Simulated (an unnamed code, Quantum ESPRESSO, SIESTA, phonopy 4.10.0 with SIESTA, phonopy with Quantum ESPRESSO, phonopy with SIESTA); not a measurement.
# InF (Pm-3m): bases and programs for finite displacements, part 2 of 2

Aim: the phonons of InF (Pm-3m) from the forces of several programs and bases.

Quantum ESPRESSO 7.5; DFT LDA, scalar-relativistic, plane waves, JTH PAW pseudopotentials (first level; the others are named where they enter).

So far, highest frequency (cm⁻¹): step 5 (from forces to phonons, Quantum ESPRESSO LDA (own cell)) 226.

The structure was built from a prototype and need not be the compound's stable phase.

### Step 7. From forces to phonons, SIESTA LDA DZP

Level of this step: DFT LDA, numerical atomic orbitals (DZP), PseudoDojo norm-conserving pseudopotentials converted to PSML (phonopy 4.10.0 with SIESTA).

phonons.py

```python
import numpy as np
import phonopy

ph = phonopy.load('phonopy_disp.yaml', produce_fc=False, is_nac=False)
f = np.load('forces.npy')
ph.forces = f - f.mean(axis=1, keepdims=True)
ph.produce_force_constants()
ph.symmetrize_force_constants()
ph.run_mesh([2, 2, 2], is_gamma_center=True)
for q, w, x in zip(ph.mesh.qpoints, ph.mesh.weights, ph.mesh.frequencies):
    print('q', np.round(q, 4), 'weight', w, 'THz', np.round(x, 3))
ph.run_mesh([15, 15, 15], is_gamma_center=True)
ph.run_thermal_properties(temperatures=[100, 300], cutoff_frequency=0.05)
for t, F, S, C in zip(*ph.thermal_properties.thermal_properties):
    print(f'T {t:.0f} K  F {F:.3f} kJ/mol  S {S:.3f} J/K/mol  Cv {C:.3f} J/K/mol')
```

Command:

```console
$ python phonons.py
```

Output:

```text
q [0. 0. 0.] weight 1 THz [-4.471 -4.471 -4.471 -0.    -0.     0.   ]
q [-0.5  0.   0. ] weight 3 THz [-3.05  -3.05  -0.486 -0.486  3.008  6.154]
q [-0.5 -0.5  0. ] weight 3 THz [-4.302 -4.244 -4.244 -1.756  1.385  1.385]
q [-0.5 -0.5 -0.5] weight 1 THz [-2.528 -2.528 -2.528  3.746  3.746  3.746]
T 100 K  F -0.195 kJ/mol  S 19.044 J/K/mol  Cv 13.995 J/K/mol
T 300 K  F -5.905 kJ/mol  S 35.348 J/K/mol  Cv 15.290 J/K/mol
```

Numbers from this step:

| Quantity | Value |
| --- | --- |
| share of modes beyond 3i cm⁻¹ on the dense interpolated mesh | 0.6889 |
| lowest frequency on the path | -149.1 cm⁻¹ |
| highest optical zone-centre mode (no LO-TO term) | -149.2 cm⁻¹ |
| lowest optical zone-centre mode | -149.2 cm⁻¹ |
| lowest mode on the q mesh (acoustic ones at the zone centre apart) | -149.2 cm⁻¹ |

No LO-TO term; unit eigenvectors of the mass-weighted matrix. The modes at Γ (shares of kinetic energy by element, %) (negative means imaginary):

| mode | frequency (cm⁻¹) | symmetry | In % | F % |
| --- | --- | --- | --- | --- |
| 1 | -149.2 | T1u | 14 | 86 |
| 2 | -149.2 | T1u | 14 | 86 |
| 3 | -149.2 | T1u | 14 | 86 |
| 4 | 0.0 | T1u | 86 | 14 |
| 5 | 0.0 | T1u | 86 | 14 |
| 6 | 0.0 | T1u | 86 | 14 |

Frequencies (cm⁻¹) at each irreducible wavevector; negative means imaginary. Frequencies by wavevector:

| q (fractions) | star | mode 1 | mode 2 | mode 3 | mode 4 | mode 5 | mode 6 |
| --- | --- | --- | --- | --- | --- | --- | --- |
| 0 0 0 | 1 | -149.2 | -149.2 | -149.2 | 0 | 0 | 0 |
| -0.5 0 0 | 3 | -101.7 | -101.7 | -16.22 | -16.22 | 100.3 | 205.3 |
| -0.5 -0.5 0 | 3 | -143.5 | -141.6 | -141.6 | -58.58 | 46.21 | 46.21 |
| -0.5 -0.5 -0.5 | 1 | -84.33 | -84.33 | -84.33 | 125 | 125 | 125 |

Phonopy, no LO-TO term. Phonon branches along the path, in cm⁻¹:

| point | branch 1 | branch 2 | branch 3 | branch 4 | branch 5 | branch 6 |
| --- | --- | --- | --- | --- | --- | --- |
| Γ | -149 | -149 | -149 | 0 | 0 | 0 |
| halfway | -118 | -118 | -50 | -50 | 26 | 120 |
| X | -102 | -102 | -16 | -16 | 100 | 205 |
| halfway | -124 | -101 | -64 | -43 | 78 | 105 |
| M | -144 | -142 | -142 | -59 | 46 | 46 |
| halfway | -115 | -63 | -61 | -59 | 62 | 66 |
| Γ | -149 | -149 | -149 | 0 | 0 | 0 |
| halfway | -79 | -79 | -76 | 22 | 29 | 29 |
| R | -84 | -84 | -84 | 125 | 125 | 125 |
| halfway | -95 | -95 | -45 | -45 | 43 | 66 |
| X | -102 | -102 | -16 | -16 | 100 | 205 |
| jump to R | -84 | -84 | -84 | 125 | 125 | 125 |
| halfway | -118 | -52 | -52 | -45 | -45 | 78 |
| M | -144 | -142 | -142 | -59 | 46 | 46 |

The phonon branches as a text plot (rows in cm⁻¹):

```
    198 |      ***                                      **
    183 |     *   *                                    *
    168 |
    154 |
    139 |    *     *
    124 |   *                                 **      *   *
    109 |                                       *          *
     95 |     *****                         **   *   * *** **
     80 |          *                       *     *    *      *
     65 |  * *      **       *                    * **
     50 |           * ****  * *           *        *        *   *
     35 | *           *  ***   **    ****           *         **
     21 |*  *                   **  **  **         *
      6 |                         **
     -9 |*                       *                            *
    -24 | *    ****  *          *                  *    **
    -38 |  *  *  * *           *                    *  *     *
    -53 |   **    * ***********                   *  **      * **
    -68 |            *     * *           *       *          *
    -83 |          *         *         ***********        **
    -97 |  *  *****       *   *       *           ******** *
   -112 |   **   ****       ** *     *                      ***
   -127 |  *        ***  ***  ***   *                         **
   -142 |**           ****      ****                           **
         Γ      X      M          Γ            R        X|R     M
```

The phonon density of states has structure finer than the step of the table below, so its rows give means over 20 cm⁻¹, whole bins alone (the curve runs from -159 to 220 cm⁻¹). Peaks (cm⁻¹: height): F -87.6: 0.0197, -49.4: 0.0541, 48.4: 0.0204; In -104.3: 0.0318, -47.0: 0.0199, 50.8: 0.0145.

Phonopy on the run's constants, 17x17x17 mesh, Gaussian sigma 2.7 cm-1. Phonon density of states against wavenumber; means over each step; values in 1/cm⁻¹/cell:

| wavenumber (cm⁻¹) | F | In |
| --- | --- | --- |
| -140 | 0.00318 | 0.00497 |
| -120 | 0.0102 | 0.0192 |
| -100 | 0.0124 | 0.0280 |
| -80 | 0.0135 | 0.0175 |
| -60 | 0.0225 | 0.0160 |
| -40 | 0.0279 | 0.0147 |
| -20 | 0.00671 | 0.00757 |
| 0 | 0.00179 | 0.00177 |
| 20 | 0.00384 | 0.00555 |
| 40 | 0.0118 | 0.0115 |
| 60 | 0.00916 | 0.0115 |
| 80 | 0.00741 | 0.00835 |
| 100 | 0.00715 | 0.00278 |
| 120 | 0.00433 | 2.5e-4 |
| 140 | 0.00314 | 1.3e-4 |
| 160 | 0.00246 | 3.9e-5 |
| 180 | 0.00182 | 1.3e-5 |
| 200 | 6.9e-4 | 3.7e-7 |

The thermal lines of the log leave the imaginary modes out and are not taken as results.

The highest mode goes from 226 cm⁻¹ in the first level to 205 cm⁻¹ in the same cell.

### Step 8. Side by side: Quantum ESPRESSO LDA JTH PAW 50 (own cell) and SIESTA LDA DZP

Modes are matched by rank at each shared wavevector, so modes of unlike symmetry can be paired where their order differs.

The SIESTA run has an energy shift of 0.02 Ry.

Worked out from the results:

- root-mean-square difference: 84.65 cm⁻¹
- largest difference: 163.8 cm⁻¹
- root-mean-square difference on the path: 87.7 cm⁻¹
- largest difference on the path: 164 cm⁻¹

The 12 of 21 modes that differ most. Frequencies side by side:

| q (reciprocal lattice) | mode | Quantum ESPRESSO LDA JTH PAW 50 (own cell) (cm⁻¹) | SIESTA LDA DZP (cm⁻¹) |
| --- | --- | --- | --- |
| -0.5 0 0 | 1 | -57.68 | -101.7 |
| -0.5 0 0 | 2 | -57.68 | -101.7 |
| -0.5 0 0 | 3 | 99.63 | -16.22 |
| -0.5 0 0 | 4 | 99.63 | -16.22 |
| -0.5 0 0 | 5 | 136.1 | 100.3 |
| -0.5 -0.5 0 | 3 | -70.67 | -141.6 |
| -0.5 -0.5 0 | 4 | 83.55 | -58.58 |
| -0.5 -0.5 0 | 5 | 97.14 | 46.21 |
| -0.5 -0.5 0 | 6 | 97.14 | 46.21 |
| -0.5 -0.5 -0.5 | 1 | 79.44 | -84.33 |
| -0.5 -0.5 -0.5 | 2 | 79.44 | -84.33 |
| -0.5 -0.5 -0.5 | 3 | 79.44 | -84.33 |

Lines: Quantum ESPRESSO LDA JTH PAW 50 (own cell). Phonon branches along the path, in cm⁻¹:

| point | branch 1 | branch 2 | branch 3 | branch 4 | branch 5 | branch 6 |
| --- | --- | --- | --- | --- | --- | --- |
| Γ | -114 | -114 | -114 | 0 | 0 | 0 |
| halfway | -70 | -70 | 42 | 42 | 87 | 144 |
| X | -58 | -58 | 100 | 100 | 136 | 226 |
| halfway | -64 | -33 | 55 | 92 | 118 | 140 |
| M | -110 | -110 | -71 | 84 | 97 | 97 |
| halfway | -63 | 68 | 68 | 68 | 102 | 103 |
| Γ | -114 | -114 | -114 | 0 | 0 | 0 |
| halfway | 57 | 57 | 58 | 92 | 92 | 92 |
| R | 79 | 79 | 79 | 146 | 146 | 146 |
| halfway | 43 | 43 | 81 | 81 | 104 | 110 |
| X | -58 | -58 | 100 | 100 | 136 | 226 |
| R | 79 | 79 | 79 | 146 | 146 | 146 |
| halfway | 26 | 68 | 68 | 89 | 89 | 119 |
| M | -110 | -110 | -71 | 84 | 97 | 97 |

The same for SIESTA LDA DZP:

| point | branch 1 | branch 2 | branch 3 | branch 4 | branch 5 | branch 6 |
| --- | --- | --- | --- | --- | --- | --- |
| Γ | -149 | -149 | -149 | 0 | 0 | 0 |
| X | -102 | -102 | -16 | -16 | 100 | 205 |
| M | -144 | -142 | -142 | -59 | 46 | 46 |
| Γ | -149 | -149 | -149 | 0 | 0 | 0 |
| R | -84 | -84 | -84 | 125 | 125 | 125 |
| X | -102 | -102 | -16 | -16 | 100 | 205 |
| R | -84 | -84 | -84 | 125 | 125 | 125 |
| M | -144 | -142 | -142 | -59 | 46 | 46 |

The first set of phonon branches as a text plot (rows in cm⁻¹):

```
    218 |      ***                                      **
    202 |     *   *                                    *
    187 |
    171 |    *     *
    156 |                                             *
    140 |   *  ***                           ****    *  ****
    124 |     *   **                        *   **    **   ***
    109 |    *      **                     *     ** **        *
     93 |  **  ***************         ****      ***   ***  *****
     77 |     *   *  ****  ** *       *   ********  ***   **    *
     62 |    *      **     *   *     *  **        **       * *
     46 | * *      *         *  *   *  *            *       *
     31 |          *          *                      *       *
     15 |* *                   *** *
     -1 |**                      **   *
    -16 |  *                  *       *
    -32 |         *       *                           *
    -48 |        *                                     *      *
    -63 |   ****************** *     *                  **    ***
    -79 |            *   *    *     *
    -94 | **          *        **                              *
   -110 |**           ***       ****                            *
   -126 |
   -141 |
         Γ      X      M          Γ            R         R      M
```

Differences on the mesh leave out the acoustic modes at Γ and count each listed wavevector once.

The largest difference on the solved modes is 163.8 cm⁻¹, 73 % of the first level's highest frequency, between 79 and 84i cm⁻¹ as paired by rank.

### Step 9. Forces on displaced supercells, SIESTA LDA SZP

Strictly confined atomic orbitals (SZP) keep the basis small; forces then carry an error of the basis and a ripple from the real-space grid.

This step: DFT LDA, numerical atomic orbitals (SZP), PseudoDojo norm-conserving pseudopotentials converted to PSML (SIESTA 5.4.2).

forces.py

```python
import os
import numpy as np
from ase.io import read, write
from ase.units import Rydberg
from ase.calculators.siesta import Siesta
from ase.calculators.siesta.parameters import Species
from glob import glob

def calculator(label):
    return Siesta(label='siesta', directory=label, command='mpirun -n 8 siesta < PREFIX.fdf > PREFIX.out', xc='PW92', basis_set='SZP',
                  energy_shift=0.002 * Rydberg, mesh_cutoff=800 * Rydberg, spin='non-polarized', pseudo_path=os.path.abspath('pseudo'), symlink_pseudos=True,
                  species=[Species(symbol=e, basis_set='SZP', pseudopotential=e + '.psml') for e in ['In', 'F']],
                  fdf_arguments={'kgrid.MonkhorstPack': ['6 0 0 0.0', '0 6 0 0.0', '0 0 6 0.0'], 'SCF.DM.Tolerance': 1e-6, 'MaxSCFIterations': 200, 'SCF.MustConverge': True,
                                 'ElectronicTemperature': '0.1 eV', 'SCF.Mixer.Weight': 0.2, 'SCF.Mixer.History': 8, 'Diag.ParallelOverK': True,
                                 'Grid.CellSampling': ['0.5 0.5 0.0', '0.5 0.0 0.5', '0.0 0.5 0.5']})

forces = []
for name in sorted(glob('POSCAR-*')):
    atoms = read(name, format='vasp')
    atoms.calc = calculator(name.replace('POSCAR', 'disp'))
    forces.append(atoms.get_forces())
    print(name, 'energy', round(atoms.get_potential_energy(), 6), 'eV  largest force', round(float(abs(forces[-1]).max()), 5), 'eV/A', flush=True)
np.save('forces.npy', np.array(forces))
```

POSCAR

```
In F 
 1.0000000000000000
     3.2045433999999999    0.0000000000000000    0.0000000000000000
     0.0000000000000000    3.2045433999999999    0.0000000000000000
     0.0000000000000000    0.0000000000000000    3.2045433999999999
 In  F  
   1   1
Direct
  0.0000000000000000  0.0000000000000000  0.0000000000000000
  0.4999999999999999  0.4999999999999999  0.4999999999999999
```

displace.py

```python
import phonopy
from phonopy.interface.calculator import read_crystal_structure, write_supercells_with_displacements

cell, info = read_crystal_structure('POSCAR', interface_mode='vasp')
ph = phonopy.Phonopy(cell, supercell_matrix=[2, 2, 2], primitive_matrix='P')
ph.generate_displacements(distance=0.02)
write_supercells_with_displacements('vasp', ph.supercell, ph.supercells_with_displacements)
ph.save('phonopy_disp.yaml')
print(len(ph.supercells_with_displacements), 'displaced supercells of', len(ph.supercell), 'atoms')
```

Command:

```console
$ python displace.py
$ python forces.py
```

Output:

```text
POSCAR-001 energy -19771.171161 eV  largest force 0.0717 eV/A
POSCAR-002 energy -19771.171445 eV  largest force 0.0232 eV/A
```

Worked out from the results:

```yaml
net_force_left_over_by_displaced_cell: 0, 1.60e-4 eV/Å
```

The largest force components lie between 0.023 and 0.072 eV/Å.

### Step 10. Force constants by phonopy, SIESTA LDA SZP

phonons.py is that of step 7.

Command:

```console
$ python phonons.py
```

Output:

```text
q [0. 0. 0.] weight 1 THz [-2.862 -2.862 -2.862 -0.     0.     0.   ]
q [-0.5  0.   0. ] weight 3 THz [-1.682 -1.682  3.592  3.592  4.379  7.139]
q [-0.5 -0.5  0. ] weight 3 THz [-3.299 -3.299 -2.086  3.373  3.373  3.438]
q [-0.5 -0.5 -0.5] weight 1 THz [2.878 2.878 2.878 5.106 5.106 5.106]
T 100 K  F 1.526 kJ/mol  S 32.812 J/K/mol  Cv 33.800 J/K/mol
T 300 K  F -9.816 kJ/mol  S 74.163 J/K/mol  Cv 39.707 J/K/mol
```

Worked out from the results:

* share of modes beyond 3i cm⁻¹ on the dense interpolated mesh: 0.1845
* lowest frequency on the path: -110.0 cm⁻¹
* highest optical zone-centre mode (no LO-TO term): -95.48 cm⁻¹
* lowest optical zone-centre mode: -95.48 cm⁻¹
* lowest mode on the q mesh (acoustic ones at the zone centre apart): -110.0 cm⁻¹

No LO-TO term; unit eigenvectors of the mass-weighted matrix. The modes at Γ (shares of kinetic energy by element, %) (negative means imaginary):

| mode | frequency (cm⁻¹) | symmetry | In % | F % |
| --- | --- | --- | --- | --- |
| 1 | -95.5 | T1u | 14 | 86 |
| 2 | -95.5 | T1u | 14 | 86 |
| 3 | -95.5 | T1u | 14 | 86 |
| 4 | 0.0 | T1u | 86 | 14 |
| 5 | 0.0 | T1u | 86 | 14 |
| 6 | 0.0 | T1u | 86 | 14 |

Frequencies (cm⁻¹) at each irreducible wavevector; negative means imaginary. Frequencies by wavevector:

| q (fractions) | star | mode 1 | mode 2 | mode 3 | mode 4 | mode 5 | mode 6 |
| --- | --- | --- | --- | --- | --- | --- | --- |
| 0 0 0 | 1 | -95.48 | -95.48 | -95.48 | 0 | 0 | 0 |
| -0.5 0 0 | 3 | -56.11 | -56.11 | 119.8 | 119.8 | 146.1 | 238.1 |
| -0.5 -0.5 0 | 3 | -110 | -110 | -69.57 | 112.5 | 112.5 | 114.7 |
| -0.5 -0.5 -0.5 | 1 | 96 | 96 | 96 | 170.3 | 170.3 | 170.3 |

The thermal lines of the log leave the imaginary modes out and are not taken as results.

The highest mode goes from 226 cm⁻¹ in the first level to 238 cm⁻¹ in the same cell.

### Step 11. Side by side: Quantum ESPRESSO LDA JTH PAW 50 (own cell) and SIESTA LDA SZP

Modes are paired by rank here, not by symmetry.

The SIESTA run has an energy shift of 0.002 Ry.

Numbers from this step:

| Item | Value |
| --- | --- |
| root-mean-square difference | 17.05 cm⁻¹ |
| largest difference | 28.95 cm⁻¹ |
| root-mean-square difference on the path | 19.4 cm⁻¹ |
| largest difference on the path | 65.6 cm⁻¹ |

The 12 of 21 modes that differ most. Frequencies side by side:

| q (reciprocal lattice) | mode | Quantum ESPRESSO LDA JTH PAW 50 (own cell) (cm⁻¹) | SIESTA LDA SZP (cm⁻¹) |
| --- | --- | --- | --- |
| 0 0 0 | 1 | -113.8 | -95.48 |
| 0 0 0 | 2 | -113.8 | -95.48 |
| 0 0 0 | 3 | -113.8 | -95.48 |
| -0.5 0 0 | 3 | 99.63 | 119.8 |
| -0.5 0 0 | 4 | 99.63 | 119.8 |
| -0.5 -0.5 0 | 4 | 83.55 | 112.5 |
| -0.5 -0.5 0 | 6 | 97.14 | 114.7 |
| -0.5 -0.5 -0.5 | 1 | 79.44 | 96 |
| -0.5 -0.5 -0.5 | 2 | 79.44 | 96 |
| -0.5 -0.5 -0.5 | 4 | 145.7 | 170.3 |
| -0.5 -0.5 -0.5 | 5 | 145.7 | 170.3 |
| -0.5 -0.5 -0.5 | 6 | 145.7 | 170.3 |

Lines: Quantum ESPRESSO LDA JTH PAW 50 (own cell). The phonon branches at the labelled points (cm⁻¹):

| point | branch 1 | branch 2 | branch 3 | branch 4 | branch 5 | branch 6 |
| --- | --- | --- | --- | --- | --- | --- |
| Γ | -114 | -114 | -114 | 0 | 0 | 0 |
| halfway | -70 | -70 | 42 | 42 | 87 | 144 |
| X | -58 | -58 | 100 | 100 | 136 | 226 |
| halfway | -64 | -33 | 55 | 92 | 118 | 140 |
| M | -110 | -110 | -71 | 84 | 97 | 97 |
| halfway | -63 | 68 | 68 | 68 | 102 | 103 |
| Γ | -114 | -114 | -114 | 0 | 0 | 0 |
| halfway | 57 | 57 | 58 | 92 | 92 | 92 |
| R | 79 | 79 | 79 | 146 | 146 | 146 |
| halfway | 43 | 43 | 81 | 81 | 104 | 110 |
| X | -58 | -58 | 100 | 100 | 136 | 226 |
| R | 79 | 79 | 79 | 146 | 146 | 146 |
| halfway | 26 | 68 | 68 | 89 | 89 | 119 |
| M | -110 | -110 | -71 | 84 | 97 | 97 |

The same for SIESTA LDA SZP:

| point | branch 1 | branch 2 | branch 3 | branch 4 | branch 5 | branch 6 |
| --- | --- | --- | --- | --- | --- | --- |
| Γ | -96 | -96 | -96 | 0 | 0 | 0 |
| X | -56 | -56 | 120 | 120 | 146 | 238 |
| M | -110 | -110 | -70 | 112 | 112 | 115 |
| Γ | -96 | -96 | -96 | 0 | 0 | 0 |
| R | 96 | 96 | 96 | 170 | 170 | 170 |
| X | -56 | -56 | 120 | 120 | 146 | 238 |
| R | 96 | 96 | 96 | 170 | 170 | 170 |
| M | -110 | -110 | -70 | 112 | 112 | 115 |

The first set of phonon branches as a text plot (rows in cm⁻¹):

```
    231 |      **                                        *
    216 |        *                                      *
    201 |     *   *                                    *
    187 |
    172 |    *     *
    157 |                                             *
    143 |   *   *                            ***         ***
    128 |     ** ***                        *   **   * **  **
    113 |           **                     *     ** ***      *
     99 |    * *****  ********          ***       ***  ***  * ***
     84 |  ** *   * ********* *       **    ******* * *   **** **
     69 |           *       *  *     *   ***    ***  *     * *
     55 |    *       *     * *          *          *
     40 | * *      *            *   *  *            *       *
     25 |*                    *  * *                 *       *
     11 | **                   **
     -4 |*                    *  **   *
    -18 |  *                  *       *               *
    -33 |         *       *
    -48 |        *                                     *      *
    -62 |    *********   ***** *     *                  **    ***
    -77 |   *        *****    *
    -92 | **          *        **   *
   -106 |**           ***       ****                           **
         Γ      X      M          Γ            R         R      M
```

Differences on the mesh leave out the acoustic modes at Γ and count each listed wavevector once.

The largest difference on the solved modes is 28.9 cm⁻¹, 13 % of the first level's highest frequency, between 84 and 112 cm⁻¹ as paired by rank; along the path, away from Γ and branch by branch, the interpolated bands part by up to 66 cm⁻¹.

### Step 12. The ladder

Results are set side by side.

No LO-TO term in any row. Ladder, by row:

| level | volume (Å³/atom) | highest (cm⁻¹) | mean of the real modes (cm⁻¹) | deepest imaginary point, path included (cm⁻¹; 0: none) | zero-point energy (eV/cell) | supercell |
| --- | --- | --- | --- | --- | --- | --- |
| Quantum ESPRESSO LDA JTH PAW 50 (own cell) | 16.45 | 225.8 | 85 | -113.8 | – | 2x2x2 |
| SIESTA LDA DZP | 16.45 | 205.3 | 69.7 | -149.2 | – | 2x2x2 |
| SIESTA LDA SZP | 16.45 | 238.1 | 100.2 | -110 | – | 2x2x2 |

The highest mode spans 205.3 to 238.1 cm⁻¹ over the rows.

### Step 13. Outcome

| Item | Value |
| --- | --- |
| space group after relaxation | Pm-3m |
| highest optical zone-centre mode (no LO-TO term) (first level) | -113.8 cm⁻¹ |
| lowest mode on the q mesh (acoustic ones at the zone centre apart) (first level) | -113.8 cm⁻¹ |
| highest frequency, Quantum ESPRESSO LDA JTH PAW 50 (own cell) | 225.8 cm⁻¹ |
| highest frequency, SIESTA LDA DZP | 205.3 cm⁻¹ |
| highest frequency, SIESTA LDA SZP | 238.1 cm⁻¹ |

**Reading.** In the first level's cell, SIESTA LDA SZP misses Quantum ESPRESSO LDA JTH PAW 50 by 7.6 %, and SIESTA LDA DZP, the farthest, misses it by 37 % of its highest frequency (root mean square). With Quantum ESPRESSO LDA, InF is unstable, with a mode at 114i cm⁻¹, and its spectrum reaches 226 cm⁻¹. SIESTA LDA DZP and SIESTA LDA SZP stand 43 % apart by the same measure. Imaginary modes count as negative numbers here; near zero a small change of the force constants moves a frequency far, so these shares overstate differences in soft modes and another measure could rank the levels otherwise. Where modes are paired by rank, a crossing of modes can hide larger changes than these shares show. These are harmonic frequencies at zero temperature: anharmonic shifts and linewidths and thermal expansion are left out. The functional closes or nearly closes the gap here, so the crystal was run with smearing as for a metal, whatever it is in nature. The unnamed code's run uses PAW files made for PBE under another functional. The q mesh stands for a supercell only 6.4 Å across, so branches between the solved wavevectors are rough. The structure is a hypothetical one, built on a prototype. The electrons are smeared by 0.1 eV in the forces, which acts like an electron temperature; in a metal or semimetal, modes can move by several per cent with it and with the k mesh.

[Host names and launcher messages were left out of these logs when they were recorded.]

[Logs are printed without paths, hosts, clocks, repeated set-up lines and the standing remarks that a program may print on its own settings, such as how far it seeks lower states.]

[Hosts, paths, dates, database ids (printed as entryN), source tags and the programs' standing remarks are cut or masked in the printed files.]
